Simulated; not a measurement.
## Magnetic state of Pd/1 ML Cr on Pd(111), fcc site, 2 substrate layers from several starts

A self-consistent run ends on one state, which hangs on the start. Several orders of Pd/1 ML Cr on Pd(111), fcc site, 2 substrate layers are therefore started and their energies compared.

Program: an electronic-structure code. Level of theory: PBE; plane-wave spin-polarised DFT, collinear, PAW, relaxation of atoms; PAW set soft_1. Results are calculated unless marked as measured.

### Step 1. The structure

The cell holds 4 atoms: 3 Pd and 1 Cr. Cell: a = 2.753 Å, b = 2.753 Å, c = 20.505 Å, α = 90.0°, β = 90.0°, γ = 120.0°. pseudomorphic film on a typed substrate lattice, hard-sphere layer spacings, unrelaxed, 14 A of vacuum. Vacuum lies along c.

### Step 2. Coarse relaxation

The atoms that the input leaves free are moved downhill until their forces fall under the threshold; the cell stays fixed.

Input file input.yaml:

```yaml
crystal:
  lattice:
    - [2.752767, 0.0, 0.0]
    - [-1.376383, 2.383966, 0.0]
    - [0.0, 0.0, 20.504602]
  atoms:
    - { symbol: Pd, position: [0.0, 0.0, 0.341387] }
    - { symbol: Pd, position: [0.666667, 0.333333, 0.451002] }
    - { symbol: Cr, position: [0.333333, 0.666667, 0.554808], spin: 2.5 }
    - { symbol: Pd, position: [0.0, 0.0, 0.658613] }
magnetization:
  spin_polarized: true
kpoints:
  mp_grid: { grid: [10, 10, 1] }
hamiltonian:
  xc: pbe
  pseudopotentials: { kind: paw, paw: { folder: soft_1 } }
scf:
  occupations: { method: fermi_dirac, width: 0.15 }
  lower_state_search: "off"
relax:
  adjacent_minimum: "off"
  f_tol: 0.05
  max_steps: 40
```

Command:

```sh
$ dft run input.yaml --threads 4 --pin off --max-ram 8192MiB --backend cpu --events-out ev --progress --plain --runs-dir out
```

Numbers of over 12 decimals in the logs are rounded to 6 here.

The program printed:

```text
Warning: the atoms were moved onto the symmetric positions of the space group found under crystal.symmetry.tolerance 1.0e-5 (fractional; no operation is sought that the atoms, as they stand in a round, miss by more than twice it, and no atom is moved by as much as it), and the run uses the moved positions. Before a round's move an operation carried an atom to 2.75e-6 Å from where it should land, the largest such dist [...]
band count auto-derived: 44 (N_el = 68.0; filled up to band 34; 43 by the electrons, moments and atoms)
Engine: dft, x86_64-unknown-linux-gnu
Pseudopotentials: kind: paw
Pseudopotential: Pd, paw, valence charge 18, recommended cutoff 420 eV (normal), soft_1/Pd.paw
Pseudopotential: Cr, paw, valence charge 14, recommended cutoff 420 eV (normal), soft_1/Cr.paw
Functional definition: PBE
  parameter kappa = 0.804
  parameter beta = 0.066725
  exchange = pbe_x(kappa = kappa, mu = beta*pi^2/3)
  correlation = pbe_c(beta = beta)
Crystal: 4 atoms, lattice volume = 134.562 Å³
Basis set: ecut = 420 eV, 2619 PW (Γ), exchange–correlation on 40×40×288 points (8 copies of the dense FFT grid, shifted against one another)
Bands: 44, of which v1, the nominal top of the filled ones, is band 34 counted from 1 (33 counted from 0)
Symmetry: 6 space group operations
Space group: P3m1 (ITA 156), of the structure as read, at distance tolerance 5.1e-5 Å
Magnetic group: BNS 156.49 (UNI 1279), of the structure as read, at distance tolerance 5.1e-5 Å
k-points: 14 of 100 (time reversal used)
Non-local potential: Pd, projectors of the file, l = 0: 2, l = 1: 2, l = 2: 2, l = 3: 1
Non-local potential: Cr, projectors of the file, l = 0: 3, l = 1: 2, l = 2: 3, l = 3: 1
PAW form: soft (Blöchl's): semilocal exchange-correlation on the pseudo side does not see the compensation charge
PAW one-centre angular grid: Pd, 590 points (default); XC on 64 Gauss nodes
PAW one-centre angular grid: Cr, 590 points (default); XC on 64 Gauss nodes
Initial density: superposition of atomic densities (neutral atoms: chi_scale 0, normalization atom)
Starting moments: Σ|m| = 2.5 μB on 1 of 4 sites
Initial wavefunctions: pseudopotential atomic-orbital guess
Functional: x = pbe(κ = 0.804, μ = 0.219515), c = pbe(β = 0.066725)
SCF iter   1: F=—  HF=-24301.644123 eV  |F-HF|=—  |Δ(HF+E_count)|=         —  Δρ=8.70e-2 (↑7.39e-2 ↓8.70e-2)  dr2=1.17e2  dr2_m=4.50e-1  M=1.990 μB ∫|m|=2.274 μB  β_m=0.30  ethr=3.10e-3  ⟨swp⟩=8.0  Hψ=5236  notcnv=0
preconditioner: auto → LDOS  [metal: Δε(μ)=0.012 eV  Ē_g=6.323 eV  σ=0.150 eV  W_gap=0.02  n_scr=14 (ndim 8)  ℏωp=19.2 eV  f_vac=0.530  D(μ)=7.08/eV (n_scr^D=86)]
spin=Collinear: LDOS preconditioning applied to the charge; magnetization (m = ρ↑ − ρ↓) channel mixes plain (no charge-response kernel on spin).
SCF iter   2: F=—  HF=-24296.737368 eV  |F-HF|=—  |Δ(HF+E_count)|=    4.91e0  Δρ=5.19e-2 (↑4.76e-2 ↓5.19e-2)  dr2=4.53e1  dr2_m=4.64e-2  M=2.253 μB ∫|m|=2.558 μB  β_m=1.00  ethr=3.10e-3  ⟨swp⟩=2.2  Hψ=2605  notcnv=0  defer=11
SCF iter   3: F=—  HF=-24295.568415 eV  |F-HF|=—  |Δ(HF+E_count)|=    1.17e0  Δρ=2.30e-2 (↑2.30e-2 ↓1.49e-2)  dr2=3.98e0  dr2_m=3.19e-2  M=2.309 μB ∫|m|=2.619 μB  β_m=1.00  ethr=3.10e-3  ⟨swp⟩=2.1  Hψ=2161  notcnv=0  defer=16
SCF iter   4: F=—  HF=-24295.440572 eV  |F-HF|=—  |Δ(HF+E_count)|=   1.28e-1  Δρ=5.85e-3 (↑4.01e-3 ↓5.85e-3)  dr2=2.11e-1  dr2_m=6.57e-3  M=2.244 μB ∫|m|=2.512 μB  β_m=0.30  ethr=3.10e-3  ⟨swp⟩=2.1  Hψ=1621  notcnv=0  defer=21
SCF iter   5: F=—  HF=-24295.447813 eV  |F-HF|=—  |Δ(HF+E_count)|=   7.24e-3  Δρ=4.65e-3 (↑4.65e-3 ↓2.70e-3)  dr2=4.47e-2  dr2_m=1.42e-2  M=2.204 μB ∫|m|=2.448 μB  β_m=0.30  ethr=3.11e-4  ⟨swp⟩=1.9  Hψ=1563  notcnv=0  defer=22
Mixer restart at iter 5: flushing history
spin-set hold released at iteration 5 (site moments contracting): the magnetisation degrees of freedom join the quasi-Newton model from the next iteration; the mixer history was flushed
SCF iter   6: F=—  HF=-24295.451359 eV  |F-HF|=—  |Δ(HF+E_count)|=   3.55e-3  Δρ=3.72e-3 (↑3.72e-3 ↓2.61e-3)  dr2=1.79e-2  dr2_m=1.12e-2  M=2.183 μB ∫|m|=2.423 μB  β_m=0.62  ethr=6.57e-5  ⟨swp⟩=1.7  Hψ=1474  notcnv=0  defer=22
SCF iter   7: F=—  HF=-24295.461732 eV  |F-HF|=—  |Δ(HF+E_count)|=   1.04e-2  Δρ=2.50e-3 (↑2.50e-3 ↓2.21e-3)  dr2=5.37e-4  dr2_m=6.77e-3  M=2.073 μB ∫|m|=2.292 μB  β_m=0.82  ethr=2.63e-5  ⟨swp⟩=2.0  Hψ=2129  notcnv=0  defer=22
SCF iter   8: F=—  HF=-24295.466083 eV  |F-HF|=—  |Δ(HF+E_count)|=   4.35e-3  Δρ=2.27e-3 (↑2.27e-3 ↓1.14e-3)  dr2=6.17e-3  dr2_m=3.45e-3  M=1.948 μB ∫|m|=2.148 μB  β_m=0.82  ethr=7.90e-7  ⟨swp⟩=3.0  Hψ=2627  notcnv=0  defer=22
SCF iter   9: F=—  HF=-24295.469161 eV  |F-HF|=—  |Δ(HF+E_count)|=   3.08e-3  Δρ=1.12e-3 (↑1.12e-3 ↓9.01e-4)  dr2=2.21e-3  dr2_m=9.64e-4  M=1.825 μB ∫|m|=2.011 μB  β_m=0.79  ethr=7.90e-7  ⟨swp⟩=2.8  Hψ=2452  notcnv=0  defer=22
SCF iter  10: F=—  HF=-24295.470188 eV  |F-HF|=—  |Δ(HF+E_count)|=   1.03e-3  Δρ=7.14e-4 (↑7.14e-4 ↓4.84e-4)  dr2=9.46e-4  dr2_m=3.65e-4  M=1.735 μB ∫|m|=1.912 μB  β_m=0.67  ethr=7.90e-7  ⟨swp⟩=3.0  Hψ=2506  notcnv=0  defer=22
SCF iter  11: F=—  HF=-24295.470544 eV  |F-HF|=—  |Δ(HF+E_count)|=   3.56e-4  Δρ=2.27e-4 (↑2.27e-4 ↓1.57e-4)  dr2=9.51e-5  dr2_m=3.63e-5  M=1.651 μB ∫|m|=1.818 μB  β_m=0.70  ethr=7.90e-7  ⟨swp⟩=2.4  Hψ=2261  notcnv=0  defer=22
SCF iter  12: F=—  HF=-24295.470621 eV  |F-HF|=—  |Δ(HF+E_count)|=   7.75e-5  Δρ=1.44e-4 (↑1.44e-4 ↓1.04e-4)  dr2=2.40e-5  dr2_m=1.63e-5  M=1.630 μB ∫|m|=1.795 μB  β_m=0.85  ethr=9.19e-8  ⟨swp⟩=5.0  Hψ=4191  notcnv=0
SCF iter  13: F=-24295.470662 eV  HF=-24295.470673 eV  |F-HF|=1.03e-5  |Δ(HF+E_count)|=   5.13e-5  Δρ=7.95e-5 (↑7.95e-5 ↓5.50e-5)  dr2=1.58e-5  dr2_m=2.64e-6  M=1.609 μB ∫|m|=1.774 μB  ethr=3.53e-8  ⟨swp⟩=4.1  Hψ=3819  notcnv=0
SCF 1 converged in 13 iterations: F = -24295.470662 eV  dr2 = 1.58e-5
[...]
relax step   1: F+E_penalty+E_count = -24295.47066240 eV  Δ(F+E_penalty+E_count) = +0.000e0 eV  max|allowed force component| = 9.356e-1 eV/Å  Δτ_max = 0.0000 Å  (13 SCF iters, dr2 threshold 6.25e-5 eV, accepted)
[...]
relax step   2: F+E_penalty+E_count = -24295.51590397 eV  Δ(F+E_penalty+E_count) = -4.524e-2 eV  max|allowed force component| = 1.915e-1 eV/Å  Δτ_max = 0.0878 Å  (10 SCF iters, dr2 threshold 5.47e-5 eV, accepted)
[...]
relax step   3: F+E_penalty+E_count = -24295.52036679 eV  Δ(F+E_penalty+E_count) = -4.463e-3 eV  max|allowed force component| = 4.610e-2 eV/Å  Δτ_max = 0.0431 Å  (12 SCF iters, accepted)
SCF converged after 12 iterations
Magnetization: 1.4076 μB (34.7038 up, 33.2962 down)
Absolute magnetization: 1.5527 μB (∫|ρ↑−ρ↓|, with the PAW one-centre terms)
Spin contamination: 0.1378 ħ² per cell (⟨S²⟩ above its minimum at these occupations)
Per-site moments (μB) at R_I (Å): [(-0.033802, 1.135516), (0.039531, 1.070640), (1.215923, 1.070640), (0.084799, 1.078777)]
Free energy (F): -24295.520367 eV
Harris-Foulkes:  -24295.520367 eV  (|F-HF|=2.18e-9)
Internal energy: -24295.135585 eV  (E = F + TS)
E sigma→0 (E₀):  -24295.327976 eV
Entropy (-TS):   -0.384781 eV (-96.195 meV/atom)
Fermi energy:    5.418306 eV
--- Per-component energies (eV) ---
  E_band       = -1532.466685
  E_kinetic    = 1646.459922
  E_local      = -80420.651412  (includes V_loc(G=0)·N_el)
  E_nonlocal   = 1155.051619
  E_hartree    = 39154.469395
  E_xc         = -529.525007
  E_vxc        = -670.281338  (∫ρ·V_xc dr)
  E_paw        = -12652.335856  (= ΣΔE_a)
  E_vpaw       = -1551.981204  (= ΣTr[D̂ρ^β])
  E_aug_tail   = 0.001513  (compensation charges beyond the density's cutoff)
  E_ewald      = 27351.394240
  E_smearing   = -0.384781  (= −TS)
  E_closure    = -0.000000  (closes the sum)
  Σ components = -24295.520367   (vs F -24295.520367, Δ=0.00e0)
--- Forces (eV/Å), atoms counted from 1 ---
  atom   1  Pd    -0.00000000    -0.00000000    -0.04609986
  atom   2  Pd     0.00000000     0.00000000     0.03763569
  atom   3  Cr     0.00000000     0.00000000    -0.00098856
  atom   4  Pd    -0.00000000    -0.00000000     0.00945688
  max |Σ_I F_I| component: 4.14e-6 eV/Å
--- Relaxed structure (3 steps of the walk, 3 accepted, 0 SCFs on fresh bases) ---
  F+E_penalty+E_count = -24295.52036679 eV   max|allowed force component| = 4.610e-2 eV/Å
  atoms:
    - { symbol: Pd, position: [0, 0, 0.340485] }
    - { symbol: Pd, position: [0.666667, 0.333333, 0.454629] }
    - { symbol: Cr, position: [0.333333, 0.666667, 0.554704] }
    - { symbol: Pd, position: [0, 0, 0.655993] }
```

Wall time 15 s (4 threads of Intel Xeon Platinum 8488C (Sapphire Rapids), shared host); peak memory 0.56 GiB; 35 s of CPU time.

Step by step:

| step | energy less that of the first step (eV) | largest force component (eV/Å) |
| --- | --- | --- |
| 1 | 0.0000 | 0.9356 |
| 2 | -0.0452 | 0.1915 |
| 3 | -0.0497 | 0.0461 |

The run keeps the 6 symmetry operations that it works with, so distortions that break them were not tested.

The atoms that moved most (Å):

```csv
atom,dx,dy,dz,length
Pd2,0.000,0.000,0.074,0.074
Pd4,0.000,0.000,-0.054,0.054
Pd1,0.000,0.000,-0.019,0.019
```

The relaxed structure:

```cif
data_structure
_symmetry_space_group_name_H-M 'P 1'
_symmetry_Int_Tables_number 1
_cell_length_a 2.7528
_cell_length_b 2.7528
_cell_length_c 20.5046
_cell_angle_alpha 90.000
_cell_angle_beta 90.000
_cell_angle_gamma 120.000
_cell_volume 134.56
loop_
_atom_site_label
_atom_site_type_symbol
_atom_site_fract_x
_atom_site_fract_y
_atom_site_fract_z
_atom_site_occupancy
Pd1 Pd 0.00000 0.00000 0.34048 1
Pd2 Pd 0.66667 0.33333 0.45463 1
Cr3 Cr 0.33333 0.66667 0.55470 1
Pd4 Pd 0.00000 0.00000 0.65599 1
```

The relaxation ends 12 meV an atom lower, with a largest force component of 0.046 eV/Å.

### Step 3. Relaxation

Starting from the last geometry, the atoms are relaxed further.

input.yaml, the sections that differ from step 2:

```yaml
crystal:
  lattice:
    - [2.75276691, -2.9e-07, 0.0]
    - [-1.37638321, 2.38396622, 0.0]
    - [0.0, 0.0, 20.504602]
  atoms:
    - { symbol: Pd, position: [0.0, 0.0, 0.3404845] }
    - { symbol: Pd, position: [0.66666667, 0.33333333, 0.45462913] }
    - { symbol: Cr, position: [0.33333333, 0.66666667, 0.55470383], spin: 2.5 }
    - { symbol: Pd, position: [0.0, 0.0, 0.65599254] }
kpoints:
  mp_grid: { grid: [14, 14, 1] }
relax:
  adjacent_minimum: "off"
  f_tol: 0.01
  max_steps: 60
# magnetization, hamiltonian, scf: as in step 2
```

The program printed:

```text
[...]
Crystal: 4 atoms, lattice volume = 134.562 Å³
Basis set: ecut = 420 eV, 2619 PW (Γ), exchange–correlation on 40×40×288 points (8 copies of the dense FFT grid, shifted against one another)
Bands: 44, of which v1, the nominal top of the filled ones, is band 34 counted from 1 (33 counted from 0)
Symmetry: 6 space group operations
[...]
k-points: 24 of 196 (time reversal used)
[...]
Starting moments: Σ|m| = 2.5 μB on 1 of 4 sites
[...]
SCF iter   1: F=—  HF=-24301.586036 eV  |F-HF|=—  |Δ(HF+E_count)|=         —  Δρ=8.59e-2 (↑7.24e-2 ↓8.59e-2)  dr2=1.08e2  dr2_m=5.15e-1  M=1.935 μB ∫|m|=2.195 μB  β_m=0.30  ethr=3.10e-3  ⟨swp⟩=9.1  Hψ=9216  notcnv=0
[...]
SCF iter  22: F=—  HF=-24295.516293 eV  |F-HF|=—  |Δ(HF+E_count)|=   4.52e-4  Δρ=1.99e-3 (↑1.99e-3 ↓1.18e-3)  dr2=2.09e-3  dr2_m=3.00e-3  M=1.789 μB ∫|m|=1.990 μB  β_m=0.30  ethr=1.64e-8  ⟨swp⟩=2.4  Hψ=3216  notcnv=0  defer=34
[...]
spin-set hold released at iteration 22 (site moments' squared step at or under half its running peak, from the soft ceiling on): the magnetisation degrees of freedom join the quasi-Newton model from the next iteration; the mixer history was flushed
SCF iter  23: F=—  HF=-24295.516580 eV  |F-HF|=—  |Δ(HF+E_count)|=   2.88e-4  Δρ=1.69e-3 (↑1.69e-3 ↓1.16e-3)  dr2=1.30e-3  dr2_m=2.45e-3  M=1.776 μB ∫|m|=1.976 μB  β_m=0.35  ethr=1.64e-8  ⟨swp⟩=2.9  Hψ=4213  notcnv=0  defer=34
[...]
SCF iter  33: F=-24295.520458 eV  HF=-24295.520458 eV  |F-HF|=1.05e-7  |Δ(HF+E_count)|=   1.22e-7  Δρ=9.55e-6 (↑9.55e-6 ↓3.30e-6)  dr2=1.60e-7  dr2_m=2.74e-8  M=1.435 μB ∫|m|=1.597 μB  ethr=1.88e-9  ⟨swp⟩=2.0  Hψ=6781  notcnv=0
SCF 1 converged in 33 iterations: F = -24295.520458 eV  dr2 = 1.60e-7
[...]
relax step   1: F+E_penalty+E_count = -24295.52045822 eV  Δ(F+E_penalty+E_count) = +0.000e0 eV  max|allowed force component| = 3.897e-2 eV/Å  Δτ_max = 0.0000 Å  (33 SCF iters, dr2 threshold 2.50e-6 eV, accepted)
[...]
relax step   2: F+E_penalty+E_count = -24295.52062598 eV  Δ(F+E_penalty+E_count) = -1.678e-4 eV  max|allowed force component| = 3.070e-2 eV/Å  Δτ_max = 0.0137 Å  (11 SCF iters, accepted)
[...]
relax step   3: F+E_penalty+E_count = -24295.52073384 eV  Δ(F+E_penalty+E_count) = -1.079e-4 eV  max|allowed force component| = 1.188e-3 eV/Å  Δτ_max = 0.0053 Å  (9 SCF iters, accepted)
SCF converged after 9 iterations
Magnetization: 1.4502 μB (34.7251 up, 33.2749 down)
Absolute magnetization: 1.6235 μB (∫|ρ↑−ρ↓|, with the PAW one-centre terms)
[...]
Per-site moments (μB) at R_I (Å): [(-0.048805, 1.135516), (0.043108, 1.071517), (1.252825, 1.071517), (0.094702, 1.080680)]
Free energy (F): -24295.520734 eV
[...]
Internal energy: -24295.135420 eV  (E = F + TS)
E sigma→0 (E₀):  -24295.328077 eV
Entropy (-TS):   -0.385314 eV (-96.328 meV/atom)
Fermi energy:    5.428125 eV
[...]
--- Forces (eV/Å), atoms counted from 1 ---
  atom   1  Pd    -0.00000000    -0.00000000     0.00001162
  atom   2  Pd     0.00000000     0.00000000    -0.00021816
  atom   3  Cr    -0.00000000    -0.00000000    -0.00091522
  atom   4  Pd     0.00000000     0.00000000     0.00121033
  max |Σ_I F_I| component: 8.86e-5 eV/Å
--- Relaxed structure (3 steps of the walk, 3 accepted, 0 SCFs on fresh bases) ---
  F+E_penalty+E_count = -24295.52073384 eV   max|allowed force component| = 1.188e-3 eV/Å
  atoms:
    - { symbol: Pd, position: [1.1221511589012042e-19, 2.2443023178024055e-19, 0.340077] }
    - { symbol: Pd, position: [0.666667, 0.333333, 0.454583] }
    - { symbol: Cr, position: [0.333333, 0.666667, 0.554789] }
    - { symbol: Pd, position: [-1.0148823822605007e-19, -2.0297647645209904e-19, 0.656361] }
```

The job ended after 21 s (4 threads; peak memory 0.63 GiB).

Relaxation path:

| step | energy less that of the first step (eV) | largest force component (eV/Å) |
| --- | --- | --- |
| 1 | 0.0000 | 0.0390 |
| 2 | -0.0002 | 0.0307 |
| 3 | -0.0003 | 0.0012 |

Forces are held to the 6 operations that the run works with; a distortion that breaks them can't arise in this run.

Final coordinates:

```xyz
4
Lattice="2.7528 0.0000 0.0000 -1.3764 2.3840 0.0000 0.0000 0.0000 20.5046" Properties=species:S:1:pos:R:3
Pd    0.0000    0.0000    6.9732
Pd    1.3764    0.7947    9.3210
Cr    0.0000    1.5893   11.3757
Pd    0.0000    0.0000   13.4584
```

(Part 1 of 2 ends here.)

[Logs and program files are shortened in this print: banners, set-up blocks, solver, clock and traceback lines can be left out without a mark of their own.]

[Logs are printed without paths, hosts, clocks, repeated set-up lines and the standing remarks that a program may print on its own settings, such as how far it seeks lower states.]

[Hosts, paths, dates, database ids (printed as entryN), source tags and the programs' standing remarks are cut or masked in the printed files.]

[Where a cell is said to come from a database of computed structures, the database is the Materials Project.]
